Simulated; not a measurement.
# Lattice dynamics of CdCl2 (model cell, started as fluorite)

Task: relax CdCl2 (model cell, started as fluorite), then find its harmonic phonons.

Main program and level: unnamed code; DFT LDA, scalar-relativistic, plane waves, PAW.

The structure was built from a prototype and need not be the compound's stable phase.

### 1. The starting structure

Symmetry: Fm-3m, No. 225, cubic system. Conventional cell: a = 6.565 Å, b = 6.565 Å, c = 6.565 Å, α = 90.00°, β = 90.00°, γ = 90.00°. Cd has 8 Cl at 2.84 Å nearest. Cl has 4 Cd at 2.84 Å nearest. Farther neighbours and most contacts between anions are not listed.

Structure file:

```cif
data_structure
_symmetry_space_group_name_H-M 'Fm-3m'
_symmetry_Int_Tables_number 225
_cell_length_a 6.5652
_cell_length_b 6.5652
_cell_length_c 6.5652
_cell_angle_alpha 90.000
_cell_angle_beta 90.000
_cell_angle_gamma 90.000
_cell_volume 282.97
loop_
_atom_site_label
_atom_site_type_symbol
_atom_site_symmetry_multiplicity
_atom_site_Wyckoff_symbol
_atom_site_fract_x
_atom_site_fract_y
_atom_site_fract_z
_atom_site_occupancy
Cd1 Cd 4 a 0.00000 0.00000 0.00000 1
Cl1 Cl 8 c 0.25000 0.75000 0.75000 1
```

### 2. Bringing the structure to rest

The cell and atoms are relaxed, since residual forces and stress would shift the frequencies.

File input.yaml:

```yaml
crystal:
  lattice:
    - [0.0, 3.28258, 3.28258]
    - [3.28258, 0.0, 3.28258]
    - [3.28258, 3.28258, 0.0]
  atoms:
    - { symbol: Cd, position: [0.0, 0.0, 0.0] }
    - { symbol: Cl, position: [0.25, 0.25, 0.25] }
    - { symbol: Cl, position: [0.75, 0.75, 0.75] }
kpoints:
  mp_grid: { grid: [6, 6, 6] }
hamiltonian:
  xc: lda
scf:
  occupations: { method: gaussian, width: 0.02 }
output:
  forces: true
  stress: true
  eigenvalues: true
  write_density: true
  write_potential: true
  elf: true
  volumetric_format: npy
relax:
  adjacent_minimum: "off"
  f_tol: 0.005
  max_steps: 80
  cell: { stress_tol: 0.05 }
```

Launch:

```bash
$ dft run input.yaml --threads 4 --pin off --max-ram 7168MiB --backend cpu --events-out ev --progress --plain --runs-dir out
```

Numbers of over 12 decimals in the logs are rounded to 6 here.

What it wrote:

```text
Engine: dft, x86_64-unknown-linux-gnu
Pseudopotentials: kind: paw
Pseudopotential: Cd, paw, valence charge 20, recommended cutoff 420 eV (normal), Cd.paw
Pseudopotential: Cl, paw, valence charge 7, recommended cutoff 420 eV (normal), Cl.paw
Functional definition: SPW92
  exchange = slater_x
  correlation = pw_c
Crystal: 3 atoms, lattice volume = 70.742 Å³
Basis set: ecut = 420 eV, 1411 PW (Γ)
Bands: 21, of which v1, the nominal top of the filled ones, is band 17 counted from 1 (16 counted from 0)
Symmetry: 48 space group operations
Space group: Fm-3m (ITA 225), of the structure as read, at distance tolerance 4.1e-5 Å
k-points: 16 of 216
Non-local potential: Cd, projectors of the file, l = 0: 3, l = 1: 2, l = 2: 2, l = 3: 1
Non-local potential: Cl, projectors of the file, l = 0: 2, l = 1: 2, l = 2: 2
PAW form: soft (Blöchl's): semilocal exchange-correlation on the pseudo side does not see the compensation charge
PAW frozen core: Cd, regenerated for the run's functional, and the local potential with it (the file was generated under x = pbe(κ = 0.804, μ = 0.219515), c = pbe(β = 0.066725))
PAW frozen core: Cl, regenerated for the run's functional, and the local potential with it (the file was generated under x = pbe(κ = 0.804, μ = 0.219515), c = pbe(β = 0.066725))
PAW one-centre angular grid: Cd, 590 points (default); XC on 64 Gauss nodes
PAW one-centre angular grid: Cl, 110 points (default); XC on 64 Gauss nodes
Initial density: superposition of atomic densities (neutral atoms: chi_scale 0, normalization atom), corrected by the library's trained network
Initial wavefunctions: pseudopotential atomic-orbital guess
Functional: x = slater, c = lda
SCF iter   1: F=—  HF=-10208.514535 eV  |F-HF|=—  |Δ(HF+E_count)|=         —  Δρ=8.89e-3  dr2=5.20e-2  ethr=1.77e-3  ⟨swp⟩=5.6  Hψ=1433  notcnv=0
preconditioner: auto → none  [insulator: Δε(μ)=0.994 eV  Ē_g=11.903 eV  σ=0.020 eV  W_gap=1.00  n_scr=14 (ndim 8)  ℏωp=22.5 eV  f_vac=0.097  D(μ)=0.00/eV (n_scr^D=0)  ε∞_Penn≈4.6]
SCF iter   2: F=—  HF=-10208.498156 eV  |F-HF|=—  |Δ(HF+E_count)|=   1.64e-2  Δρ=3.08e-3  dr2=2.90e-3  ethr=1.53e-4  ⟨swp⟩=2.6  Hψ=748  notcnv=0
SCF iter   3: F=—  HF=-10208.497299 eV  |F-HF|=—  |Δ(HF+E_count)|=   8.56e-4  Δρ=1.19e-3  dr2=4.84e-4  ethr=8.53e-6  ⟨swp⟩=2.2  Hψ=429  notcnv=0
SCF iter   4: F=—  HF=-10208.497166 eV  |F-HF|=—  |Δ(HF+E_count)|=   1.33e-4  Δρ=2.49e-4  dr2=4.67e-5  ethr=1.42e-6  ⟨swp⟩=2.6  Hψ=553  notcnv=0
SCF iter   5: F=—  HF=-10208.497150 eV  |F-HF|=—  |Δ(HF+E_count)|=   1.61e-5  Δρ=4.27e-5  dr2=5.72e-7  ethr=1.37e-7  ⟨swp⟩=2.5  Hψ=567  notcnv=0
SCF iter   6: F=-10208.497150 eV  HF=-10208.497150 eV  |F-HF|=3.54e-9  |Δ(HF+E_count)|=   2.03e-7  Δρ=5.05e-6  dr2=8.54e-9  ethr=2.94e-10  ⟨swp⟩=8.9  Hψ=2328  notcnv=0
SCF 1 converged in 6 iterations: F = -10208.497150 eV  dr2 = 8.54e-9
  greatest PAW one-centre occupation: 1.000 electrons in one spin orbital (limit 2), on the Cd atom at site 0 (counted from 0), in its partial waves of l = 0
relax step   1: F+E_penalty+E_count = -10208.49715011 eV  Δ(F+E_penalty+E_count) = +0.000e0 eV  max|allowed force component| = 1.156e-18 eV/Å  Δτ_max = 0.0000 Å  P = -4.836 GPa  Ω = 70.742 Å³  (6 SCF iters, dr2 threshold 1.00e-7 eV, accepted)
Crystal: 3 atoms, lattice volume = 62.678 Å³
Basis set: ecut = 420 eV, 1243 PW (Γ)
Initial density: handed on by an earlier stage of this run
Initial wavefunctions: those handed on with the density
iter 1 solved again at ethr=1.08e-4 eV; its pass at ethr=3.10e-3 eV (dr2=3.66e-2 eV) is discarded
SCF iter   1: F=—  HF=-10208.602922 eV  |F-HF|=—  |Δ(HF+E_count)|=         —  Δρ=5.68e-3  dr2=3.52e-2  ethr=1.08e-4  ⟨swp⟩=1.0  Hψ=1850  notcnv=0
preconditioner: auto → none  [insulator: Δε(μ)=1.494 eV  Ē_g=12.597 eV  σ=0.020 eV  W_gap=1.00  n_scr=14 (ndim 8)  ℏωp=23.9 eV  f_vac=0.075  D(μ)=0.00/eV (n_scr^D=0)  ε∞_Penn≈4.6]
SCF iter   2: F=—  HF=-10208.588918 eV  |F-HF|=—  |Δ(HF+E_count)|=   1.40e-2  Δρ=3.74e-3  dr2=4.43e-3  ethr=1.03e-4  ⟨swp⟩=3.0  Hψ=635  notcnv=0
SCF iter   3: F=—  HF=-10208.587370 eV  |F-HF|=—  |Δ(HF+E_count)|=   1.55e-3  Δρ=8.71e-4  dr2=4.74e-4  ethr=1.30e-5  ⟨swp⟩=2.0  Hψ=740  notcnv=0
SCF iter   4: F=—  HF=-10208.587211 eV  |F-HF|=—  |Δ(HF+E_count)|=   1.60e-4  Δρ=3.92e-4  dr2=8.90e-5  ethr=1.39e-6  ⟨swp⟩=2.0  Hψ=480  notcnv=0
SCF iter   5: F=—  HF=-10208.587169 eV  |F-HF|=—  |Δ(HF+E_count)|=   4.14e-5  Δρ=1.01e-4  dr2=3.95e-6  ethr=2.62e-7  ⟨swp⟩=2.1  Hψ=487  notcnv=0
SCF iter   6: F=-10208.587168 eV  HF=-10208.587168 eV  |F-HF|=1.23e-8  |Δ(HF+E_count)|=   9.65e-7  Δρ=1.19e-5  dr2=5.03e-8  ethr=8.82e-10  ⟨swp⟩=6.8  Hψ=2419  notcnv=0
SCF 2 converged in 6 iterations: F = -10208.587168 eV  dr2 = 5.03e-8
relax step   2: F+E_penalty+E_count = -10208.58716831 eV  Δ(F+E_penalty+E_count) = -9.002e-2 eV  max|allowed force component| = 1.012e-17 eV/Å  Δτ_max = 0.0000 Å  P = +2.133 GPa  Ω = 62.678 Å³  energy of the carried Pulay correction = +6.103e-4 eV  (6 SCF iters, dr2 threshold 3.00e-7 eV, accepted)
Crystal: 3 atoms, lattice volume = 64.943 Å³
iter 1 solved again at ethr=1.01e-5 eV; its pass at ethr=3.10e-3 eV (dr2=3.43e-3 eV) is discarded
SCF iter   1: F=—  HF=-10208.600330 eV  |F-HF|=—  |Δ(HF+E_count)|=         —  Δρ=1.68e-3  dr2=3.23e-3  ethr=1.01e-5  ⟨swp⟩=1.1  Hψ=1801  notcnv=0
preconditioner: auto → none  [insulator: Δε(μ)=1.465 eV  Ē_g=12.319 eV  σ=0.020 eV  W_gap=1.00  n_scr=14 (ndim 8)  ℏωp=23.5 eV  f_vac=0.091  D(μ)=0.00/eV (n_scr^D=0)  ε∞_Penn≈4.6]
SCF iter   2: F=—  HF=-10208.599047 eV  |F-HF|=—  |Δ(HF+E_count)|=   1.28e-3  Δρ=1.10e-3  dr2=4.10e-4  ethr=9.51e-6  ⟨swp⟩=2.0  Hψ=575  notcnv=0
SCF iter   3: F=—  HF=-10208.598899 eV  |F-HF|=—  |Δ(HF+E_count)|=   1.49e-4  Δρ=2.31e-4  dr2=4.56e-5  ethr=1.21e-6  ⟨swp⟩=2.0  Hψ=593  notcnv=0
SCF iter   4: F=—  HF=-10208.598882 eV  |F-HF|=—  |Δ(HF+E_count)|=   1.66e-5  Δρ=5.74e-5  dr2=1.36e-6  ethr=1.34e-7  ⟨swp⟩=2.4  Hψ=495  notcnv=0
SCF iter   5: F=-10208.598882 eV  HF=-10208.598882 eV  |F-HF|=5.88e-9  |Δ(HF+E_count)|=   1.50e-7  Δρ=1.81e-5  dr2=8.70e-8  ethr=8.82e-10  ⟨swp⟩=9.0  Hψ=2376  notcnv=0
SCF 3 converged in 5 iterations: F = -10208.598882 eV  dr2 = 8.70e-8
relax step   3: F+E_penalty+E_count = -10208.59888213 eV  Δ(F+E_penalty+E_count) = -1.171e-2 eV  max|allowed force component| = 1.291e-17 eV/Å  Δτ_max = 0.0000 Å  P = -0.366 GPa  Ω = 64.943 Å³  energy of the carried Pulay correction = +4.315e-4 eV  (5 SCF iters, dr2 threshold 3.00e-7 eV, accepted)
[...]
relax step   4: F+E_penalty+E_count = -10208.59932364 eV  Δ(F+E_penalty+E_count) = -4.415e-4 eV  max|allowed force component| = 7.108e-18 eV/Å  Δτ_max = 0.0000 Å  P = -0.021 GPa  Ω = 64.602 Å³  energy of the carried Pulay correction = +4.580e-4 eV  (4 SCF iters, dr2 threshold 3.00e-7 eV, accepted)
Initial wavefunctions: pseudopotential atomic-orbital guess (no wavefunctions were taken with the density)
iter 1 solved again at ethr=5.16e-8 eV; its pass at ethr=3.10e-3 eV (dr2=1.75e-5 eV) is discarded
SCF iter   1: F=—  HF=-10208.598801 eV  |F-HF|=—  |Δ(HF+E_count)|=         —  Δρ=1.10e-4  dr2=1.22e-6  ethr=5.16e-8  ⟨swp⟩=3.0  Hψ=2403  notcnv=0
preconditioner: auto → none  [insulator: Δε(μ)=1.461 eV  Ē_g=12.370 eV  σ=0.020 eV  W_gap=1.00  n_scr=14 (ndim 8)  ℏωp=23.6 eV  f_vac=0.089  D(μ)=0.00/eV (n_scr^D=0)  ε∞_Penn≈4.6]
SCF iter   2: F=—  HF=-10208.598792 eV  |F-HF|=—  |Δ(HF+E_count)|=   9.15e-6  Δρ=4.97e-5  dr2=3.54e-7  ethr=3.59e-9  ⟨swp⟩=2.0  Hψ=539  notcnv=0
SCF iter   3: F=—  HF=-10208.598792 eV  |F-HF|=—  |Δ(HF+E_count)|=   1.31e-8  Δρ=1.78e-5  dr2=6.09e-8  ethr=1.04e-9  ⟨swp⟩=2.1  Hψ=448  notcnv=0
SCF iter   4: F=—  HF=-10208.598792 eV  |F-HF|=—  |Δ(HF+E_count)|=   1.75e-8  Δρ=2.41e-6  dr2=2.57e-9  ethr=1.79e-10  ⟨swp⟩=2.0  Hψ=605  notcnv=0
SCF iter   5: F=—  HF=-10208.598792 eV  |F-HF|=—  |Δ(HF+E_count)|=  4.95e-10  Δρ=6.92e-7  dr2=8.01e-11  ethr=7.57e-12  ⟨swp⟩=2.2  Hψ=534  notcnv=0
SCF iter   6: F=-10208.598792 eV  HF=-10208.598792 eV  |F-HF|=1.82e-12  |Δ(HF+E_count)|=  1.27e-11  Δρ=5.96e-8  dr2=8.89e-13  ethr=1.00e-12  ⟨swp⟩=5.0  Hψ=1417  notcnv=0
SCF 5 converged in 6 iterations: F = -10208.598792 eV  dr2 = 8.89e-13
relax step   5: F+E_penalty+E_count = -10208.59879200 eV  Δ(F+E_penalty+E_count) = +5.316e-4 eV  max|allowed force component| = 6.963e-18 eV/Å  Δτ_max = 0.0000 Å  P = -0.019 GPa  Ω = 64.602 Å³  stress off target by 1.87e-2 GPa  SCF on the basis re-selected at this cell (its energy is not comparable with the rows above)  (6 SCF iters)
basis re-selected at this cell: Δ(F+E_penalty+E_count) = +5.316e-4 eV, ΔP = +0.003 GPa vs the last step (what re-selecting the basis moved, of the pressure what is left beyond the Pulay correction that the steps carried, after the strain that the cell walked since its last selection, with what the two solves' SCF thresholds leave and, on support functions, any second-order correction that the steps lacked; it is no m [...]
SCF converged after 6 iterations
Free energy (F): -10208.598792 eV
Harris-Foulkes:  -10208.598792 eV  (|F-HF|=1.82e-12)
Internal energy: -10208.598792 eV  (E = F + TS)
E sigma→0 (E₀):  -10208.598792 eV
Fermi energy:    7.030708 eV
--- Per-component energies (eV) ---
  E_band       = -512.556917
  E_kinetic    = 828.018586
  E_local      = -4251.591413  (includes V_loc(G=0)·N_el)
  E_nonlocal   = 103.760763
  E_hartree    = 1905.657936
  E_xc         = -386.637385
  E_vxc        = -463.335216  (∫ρ·V_xc dr)
  E_paw        = -5199.676126  (= ΣΔE_a)
  E_vpaw       = -540.725711  (= ΣTr[D̂ρ^β])
  E_aug_tail   = 0.000211  (compensation charges beyond the density's cutoff)
  E_ewald      = -3209.278917
  E_core_change = 1.147552  (= ΣΔE_core)
  E_smearing   = -0.000000  (= −TS)
  E_closure    = 0.000000  (closes the sum)
  Σ components = -10208.598792   (vs F -10208.598792, Δ=0.00e0)
--- Forces (eV/Å), atoms counted from 1 ---
  atom   1  Cd    -0.00000000     0.00000000     0.00000000
  atom   2  Cl     0.00000000    -0.00000000    -0.00000000
  atom   3  Cl    -0.00000000     0.00000000     0.00000000
  max |Σ_I F_I| component: 7.95e-19 eV/Å
--- Stress (GPa, compression-positive) ---
       -0.018667      -0.000000      -0.000000
       -0.000000      -0.018667      -0.000000
       -0.000000      -0.000000      -0.018667
  P = ⅓ Tr σ = -0.0187 GPa (-0.187 kbar)
--- Band table (eV; the first three rows and the last of 16) ---
  k-point 0: bands = [... 13 lower, 4.2824, 5.2541, 5.2541, 5.2541, 7.7609, 11.7285, 11.7285, 11.7285]
  k-point 1: bands = [... 13 lower, 4.1745, 4.7146, 5.1306, 5.1306, 8.7667, 11.9354, 12.1940, 12.1940]
  k-point 2: bands = [... 13 lower, 3.9528, 4.0253, 4.9080, 4.9080, 9.9400, 12.9849, 13.3763, 13.3763]
  k-point 15: bands = [... 13 lower, 3.2537, 5.0143, 6.0427, 6.2998, 9.6365, 13.6461, 13.7485, 15.1939]
--- Relaxed structure (4 steps of the walk, 4 accepted, 1 SCFs on fresh bases) ---
  F+E_penalty+E_count = -10208.59879200 eV   max|allowed force component| = 6.963e-18 eV/Å   (the final SCF, on the basis selected at the relaxed cell)
  cell:  # Å, volume = 64.6016 Å³
    - [0, 3.184718, 3.184718]
    - [3.184718, 0, 3.184718]
    - [3.184718, 3.184718, 0]
  atoms:
    - { symbol: Cd, position: [0, 0, 0] }
    - { symbol: Cl, position: [0.25, 0.25, 0.25] }
    - { symbol: Cl, position: [0.75, 0.75, 0.75] }
```

Wall time 1.8 s (4 threads of Intel Xeon Platinum 8488C (Sapphire Rapids), shared host); peak memory 0.4 GiB.

Relaxation path:

```csv
step,energy less that of the first step (eV),largest force component (eV/Å),pressure (GPa),volume (Å³)
1,0.0000,0.0000,-4.84,70.74
2,-0.0900,0.0000,2.13,62.68
3,-0.1017,0.0000,-0.37,64.94
4,-0.1022,0.0000,-0.02,64.60
5*,-0.1016,0.0000,-0.02,64.60
```

Relaxation steps marked * repeat the geometry before them on a plane-wave basis chosen anew for their cell, so energy and pressure can jump there.

Forces are held to the 48 operations that the run works with; a distortion that breaks them can't arise in this run.

```csv
"conventional cell, symmetrised",before,after,change
a (Å),6.565,6.369,-3.0 %
b (Å),6.565,6.369,-3.0 %
c (Å),6.565,6.369,-3.0 %
volume (Å³/atom),23.58,21.53,-8.7 %
```

The relaxed structure:

```xyz
3
Lattice="0.0000 3.1847 3.1847 3.1847 0.0000 3.1847 3.1847 3.1847 0.0000" Properties=species:S:1:pos:R:3 pbc="T T T"
Cd    0.0000    0.0000    0.0000
Cl    1.5924    1.5924    1.5924
Cl    4.7771    4.7771    4.7771
```

Numbers from this step:

| Property | Result |
| --- | --- |
| pressure | -0.01867 GPa |
| gap on the k-mesh | 1.461 eV |
| volume per atom | 21.53 Å³ |
| direct gap on mesh | 2.507 eV |

Valence density in the ac plane of a cell with a along [110], b along [-110] and c along [001] of the cube at fractional y = 0.500, with atoms of Cd and Cl within 0.2 Å of it. It is the smooth field of the valence electrons, not physical close to the nuclei.

Ten steps, logarithmic in the rise over the least value, from '0' (0 e/Å³) to '9' (23 e/Å³), each cell a mean:
```
1000000000011100000000001
2210000000122210000000012
4321000001234431000000134
3431000001343342100001243
2431000001342442100001243
4421122211244432112211234
3211356531123221246642122
1112589852111111379963111
0002589852000001379973100
1111478741111111268852111
3321234321233321134431123
4431111111344432111111244
1431000001341342100001243
4431000001344432000000234
3320000000233321000000123
2100000000012110000000011
0000000000000000000000000
```
Columns run along a (9.0 Å), rows up along c (6.4 Å), edges of the conventional cell, whose origin can differ from the input's. Atoms in or near the plane, at fractional coordinates: Cd at (0.25, 0.50), Cd at (0.75, 0.50), Cl at (0.00, 0.75), Cl at (0.50, 0.75), Cl at (0.00, 0.25), Cl at (0.50, 0.25).

ELF in the ac plane of a cell with a along [110], b along [-110] and c along [001] of the cube at fractional y = 0.500, with atoms of Cd and Cl within 0.2 Å of it. It is the smooth field of the valence electrons, not physical close to the nuclei.

Ten even steps from '0' (0.00) to '9' (0.86), each cell a mean:
```
3320000000133321000000123
8863000003688875200002578
9986100016999997300003899
5897200027985798410014897
5996200026985798410014897
9984122214899996212212699
9851245422589873135532378
3311468641233321258852123
1112479742111111369963111
6531367531356642246642146
9972233312799984123321599
7995111115998897311113898
4897200027984698410014996
7996200027997898400014898
9985100015899997300003799
7642000002467653100001356
1100000000011110000000011
```
Columns run along a (9.0 Å), rows up along c (6.4 Å), edges of the conventional cell, whose origin can differ from the input's. Atoms in or near the plane, at fractional coordinates: Cd at (0.25, 0.50), Cd at (0.75, 0.50), Cl at (0.00, 0.75), Cl at (0.50, 0.75), Cl at (0.00, 0.25), Cl at (0.50, 0.25).

Electrostatic potential energy in the ac plane of a cell with a along [110], b along [-110] and c along [001] of the cube at fractional y = 0.500, with atoms of Cd and Cl within 0.2 Å of it. With pseudopotentials it is smooth inside the atoms' cores, unlike the true potential.

Ten even steps from '_' (-46 eV) to '@' (13 eV), each cell a mean:
```
@@@@@@@@@@@@@@@@@@@@@@@@@@@@@@@@@@@@@@@@@@@@@@@@@@
%%%%@@@@@@@@@@@@@@@@@@%%%%%%@@@@@@@@@@@@@@@@@@@@%%
::++%%@@@@@@@@@@@@@@%%++::--##@@@@@@@@@@@@@@@@**--
__..**@@@@@@@@@@@@@@**..____==%%@@@@@@@@@@@@%%--__
__..**@@@@@@@@@@@@@@**..____==%%@@@@@@@@@@@@%%--__
::==%%@@%%######%%@@%%==::--**%%@@%%####%%@@%%**--
##%%@@%%##++++++##%%@@%%##%%@@@@%%**++++**%%@@@@%%
@@@@@@%%++==--==++%%@@@@@@@@@@%%**==----==**%%@@@@
@@@@@@##++--::--++##@@@@@@@@@@%%**==----==**%%@@@@
@@@@@@%%**======**%%@@@@@@@@@@@@##++====++##@@@@@@
++##%%@@##**++**%%@@%%##++**%%@@%%##****##%%@@%%**
__--##@@@@%%%%%%@@@@##::__..++%%@@@@%%%%@@@@%%++..
__..**@@@@@@@@@@@@@@**..____--%%@@@@@@@@@@@@%%--__
__::##@@@@@@@@@@@@@@##::__..++%%@@@@@@@@@@@@%%++..
++##@@@@@@@@@@@@@@@@@@##++**%%@@@@@@@@@@@@@@@@%%++
@@@@@@@@@@@@@@@@@@@@@@@@@@@@@@@@@@@@@@@@@@@@@@@@@@
@@@@@@@@@@@@@@@@@@@@@@@@@@@@@@@@@@@@@@@@@@@@@@@@@@
```
Columns run along a (9.0 Å; values clipped at the 3rd and 97th percentile), rows up along c (6.4 Å), edges of the conventional cell, whose origin can differ from the input's. Atoms in or near the plane, at fractional coordinates: Cd at (0.25, 0.50), Cd at (0.75, 0.50), Cl at (0.00, 0.75), Cl at (0.50, 0.75), Cl at (0.00, 0.25), Cl at (0.50, 0.25).

In this step the volume went from 23.58 to 21.53 Å³/atom.

### 3. Relaxation

The relaxation is repeated from its end on the same settings, as a check that it has come to rest.

input.yaml, the sections that differ from step 2:

```yaml
crystal:
  lattice:
    - [0.0, 3.1847184475, 3.1847184475]
    - [3.1847184475, 0.0, 3.1847184475]
    - [3.1847184475, 3.1847184475, 0.0]
  atoms:
    - { symbol: Cd, position: [0.0, 0.0, 0.0] }
    - { symbol: Cl, position: [0.25, 0.25, 0.25] }
    - { symbol: Cl, position: [0.75, 0.75, 0.75] }
output:
  forces: true
  stress: true
  eigenvalues: true
# kpoints, hamiltonian, scf, relax: as in step 2
```

What it wrote:

```text
[...]
Crystal: 3 atoms, lattice volume = 64.602 Å³
Basis set: ecut = 420 eV, 1243 PW (Γ)
Bands: 21, of which v1, the nominal top of the filled ones, is band 17 counted from 1 (16 counted from 0)
Symmetry: 48 space group operations
[...]
k-points: 16 of 216
[...]
--- Relaxed structure (1 steps of the walk, 1 accepted, 1 SCFs on fresh bases) ---
[...]
cell:  # Å, volume = 64.6016 Å³
    - [0.0, 3.1847184475, 3.1847184475]
    - [3.1847184475, 0.0, 3.1847184475]
    - [3.1847184475, 3.1847184475, 0.0]
  atoms:
    - { symbol: Cd, position: [0.0, 0.0, 0.0] }
    - { symbol: Cl, position: [0.250000, 0.250000, 0.250000] }
    - { symbol: Cl, position: [0.750000, 0.750000, 0.750000] }
[key lines of the parts left out:]
SCF converged after 4 iterations
Free energy (F): -10208.598792 eV
Fermi energy:    7.030709 eV
P = ⅓ Tr σ = -0.0187 GPa (-0.187 kbar)
```

It took 0.77 s on 4 threads; peak memory 0.4 GiB; 2.2 s of CPU time.

Little changed from the start: no atom moved by 0.005 Å and no cell edge by 0.1 %.

In this step the volume went from 21.53 to 21.53 Å³/atom.

### 4. Tight relaxation

Phonons need a cell at rest on their own settings, so the relaxation is repeated with tight tolerances on forces and stress, using the mesh and the filling of the phonon run that follows.

input.yaml, the sections that differ from step 3:

```yaml
kpoints:
  mp_grid: { grid: [8, 8, 8] }
scf:
  occupations: { method: fixed }
relax:
  adjacent_minimum: "off"
  f_tol: 0.001
  max_steps: 60
  cell: { stress_tol: 0.01 }
# crystal, hamiltonian, output: as in step 3
```

What it wrote:

```text
[...]
Crystal: 3 atoms, lattice volume = 64.602 Å³
Basis set: ecut = 420 eV, 1243 PW (Γ)
Bands: 21, of which v1, the nominal top of the filled ones, is band 17 counted from 1 (16 counted from 0)
Symmetry: 48 space group operations
[...]
k-points: 29 of 512
[...]
k-point 28: bands = [... 13 lower, 4.0916, 4.0916, 6.0288, 6.3254, 9.8762, 13.3646, 14.4330, 14.4330]
--- Relaxed structure (2 steps of the walk, 2 accepted, 1 SCFs on fresh bases) ---
[...]
cell:  # Å, volume = 64.5752 Å³
    - [0, 3.184284, 3.184284]
    - [3.184284, 0, 3.184284]
    - [3.184284, 3.184284, 0]
  atoms:
    - { symbol: Cd, position: [0, 0, 0] }
    - { symbol: Cl, position: [0.25, 0.25, 0.25] }
    - { symbol: Cl, position: [0.75, 0.75, 0.75] }
[key lines of the parts left out:]
SCF converged after 5 iterations
Free energy (F): -10208.598939 eV
Fermi energy:    6.325397 eV
P = ⅓ Tr σ = 0.0095 GPa (0.095 kbar)
```

The job ended after 1.4 s (4 threads; peak memory 0.42 GiB).

Little changed from the start: no atom moved by 0.005 Å and no cell edge by 0.1 %.

Numbers from this step:

```
pressure           : 0.009511 GPa
gap on the k-mesh  : 1.443 eV
direct gap on mesh : 2.509 eV
```

The forces vanish by symmetry and the pressure is 0.010 GPa, within the tolerances set. The cell now holds 21.53 Å³/atom.

(Part 1 of 3 ends here.)

[Logs are printed without paths, hosts, clocks, repeated set-up lines and the standing remarks that a program may print on its own settings, such as how far it seeks lower states.]

[Hosts, paths, dates, database ids (printed as entryN), source tags and the programs' standing remarks are cut or masked in the printed files.]
